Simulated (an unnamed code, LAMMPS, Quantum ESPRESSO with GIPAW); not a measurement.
# From local structure to NMR parameters in P6Al4Ca2O23

The model is an aluminophosphate glass of 35 atoms, P6Al4Ca2O23, relaxed by DFT.

```xyz
35
Lattice="7.2046 -0.0626 -0.1441 -0.0626 7.3974 -0.3454 -0.1441 -0.3454 9.1977" Properties=species:S:1:pos:R:3 pbc="T T T"
P     5.5857    2.0827    3.0489
P     4.4172    2.5568    5.7367
P     2.4343    0.5354   -0.4582
P     6.2535    5.9650    5.0856
P     0.4090    6.0341    0.5574
P     1.2711    2.5695    3.6843
Al    3.5584   -0.3363    6.0196
Al    4.6830    6.7659    1.1656
Al    3.8106    4.7594    3.5211
Al    1.3871    6.9370    3.4760
Ca    0.2281    3.1960    7.1487
Ca    2.8744    3.6226    0.8474
O     2.0897    3.6917    3.0165
O     1.0116    7.3359   -0.1840
O     5.4551    0.6583    2.5236
O     0.8122    6.1212    2.0253
O     5.5241    5.3360    3.8656
O     1.8242    1.1892    3.2354
O     5.5301    2.0401    4.6226
O     4.5702    3.0545    2.4910
O     2.1096    2.0118   -0.6625
O     5.1978    6.7870    5.9037
O     6.0927    6.1310    0.2418
O     5.1877    2.7147    7.0229
O     6.9446    4.9961    6.0078
O     2.5744   -0.6279    7.4713
O     3.6026    0.3608    0.5335
O    -0.1658    2.6761    2.8500
O     0.0934    7.0432    4.6485
O     3.3965    1.4076    5.7877
O     3.7779    3.8129    5.1591
O     2.8261    6.2271    4.2552
O     0.9817    4.7711   -0.0850
O     3.7629    5.4556    1.8087
O     1.0130    2.6887    5.1399
```

Atoms are numbered through the whole cell, in this order.

| atom | surroundings | further | mean bond (Å) | bridge angle (°) |
| --- | --- | --- | --- | --- |
| Al7 | Al[4] | next 2 Al, 3 P (an anion bridges three) | 1.765 | 133 |
| Al8 | Al[4] | next 1 Al, 3 P | 1.779 | 144 |
| Al9 | Al[6] | next 3 Al, 4 P (an anion bridges three) | 1.952 | 132 |
| Al10 | Al[4] | next 2 Al, 3 P (an anion bridges three) | 1.771 | 140 |
| Ca11 | Ca[5] | - | 2.352 | - |
| Ca12 | Ca[5] | - | 2.346 | - |

Estimate the calculated NMR parameters of the sites listed (PBE; shieldings by GIPAW, field gradients by a separate PAW run).

Shifts follow from reference lines fitted to measured solids with this functional and these files. 27Al: δ = (560.1 − σ) / 0.902, zero at aqueous Al3+, fitted to 7 measured sites in Al2O3, Al2PO4(OH)3, Al2SiO5, AlOOH, AlPO4 and Na2Al2B2O7, with a scatter of 4.0 ppm (standard error over the points kept). Those crystals were relaxed in atoms and cell by the unnamed code on the PAW set used for this model (soft_1). The σ that goes into the line is σ_iso plus the shape term of a spherical sample, 7.2 ppm here. No line is used for 43Ca: fewer than four measured compounds were at hand. Of the shifts, some of 27Al (fitted from 12.6 to 70.3 ppm) lie beyond the fitted range, where the error can exceed the scatter.

σ_iso holds no macroscopic shape term. C_Q is for 43Ca and 27Al.

| atom | σ_iso (ppm) | span (ppm) | δ_iso (ppm) | C_Q (MHz) | η_Q |
| --- | --- | --- | --- | --- | --- |
| Al7 | 497.7 | 41.6 | 61.1 | 4.95 | 0.31 |
| Al8 | 515.8 | 76.0 | 41.1 | -11.07 | 0.73 |
| Al9 | 549.1 | 26.2 | 4.1 | -8.20 | 0.58 |
| Al10 | 505.3 | 40.7 | 52.7 | 5.43 | 0.46 |
| Ca11 | 1124 | 58 | - | -2.25 | 0.56 |
| Ca12 | 1103 | 158 | - | 6.16 | 0.53 |

Higher coordination shields Al: the mean shift drops by 24 ppm for each further neighbour, judged on single atoms in some classes. The shares of structural units belong to this one small cell, cooled at 50 K/ps, and are not those of a real glass; strain and the lack of motion tend to raise C_Q of tetrahedral and modifier sites. In tests on four oxide crystals this set-up gave field gradients 4 to 9 % above those of a second PAW code at oxygen, and 6 % below at Al in corundum. The response used a single k-point, (¼, ¼, ¼). In tests on three oxide cells of about 25 atoms that left errors of 1 to 3.5 ppm on Si and Al, under 1 ppm on B, Li and H and 5 to 12 ppm on O (r.m.s., against a shifted 2×2×2 mesh); other nuclei were not tested. Spans missed by up to 10 ppm on Si and Al and by tens of ppm on O, so none are given for anions.

Wall times in the study that this comes from, which may hold more runs than are used here (PBE, Ca2Al4P6O23, 35 atoms), on shared hosts:

| program | run | k-mesh | cutoff | hardware | wall time |
| --- | --- | --- | --- | --- | --- |
| unnamed code | SCF and fields at the nuclei | 2×2×2 | 420 eV | 4 threads of Arm Neoverse V1 | 20 s |

Each time is that of one step. Some steps read the files of earlier runs, which need not all be listed here.

[Logs are printed without paths, hosts, clocks, repeated set-up lines and the standing remarks that a program may print on its own settings, such as how far it seeks lower states.]

[Hosts, paths, dates, database ids (printed as entryN), source tags and the programs' standing remarks are cut or masked in the printed files.]

[Where a shifted k mesh is named, it is that of the shielding runs; field gradients and relaxations by the unnamed code can have run on the unshifted mesh.]

[This study's Quantum ESPRESSO runs used a patched development version (8.0dev).]
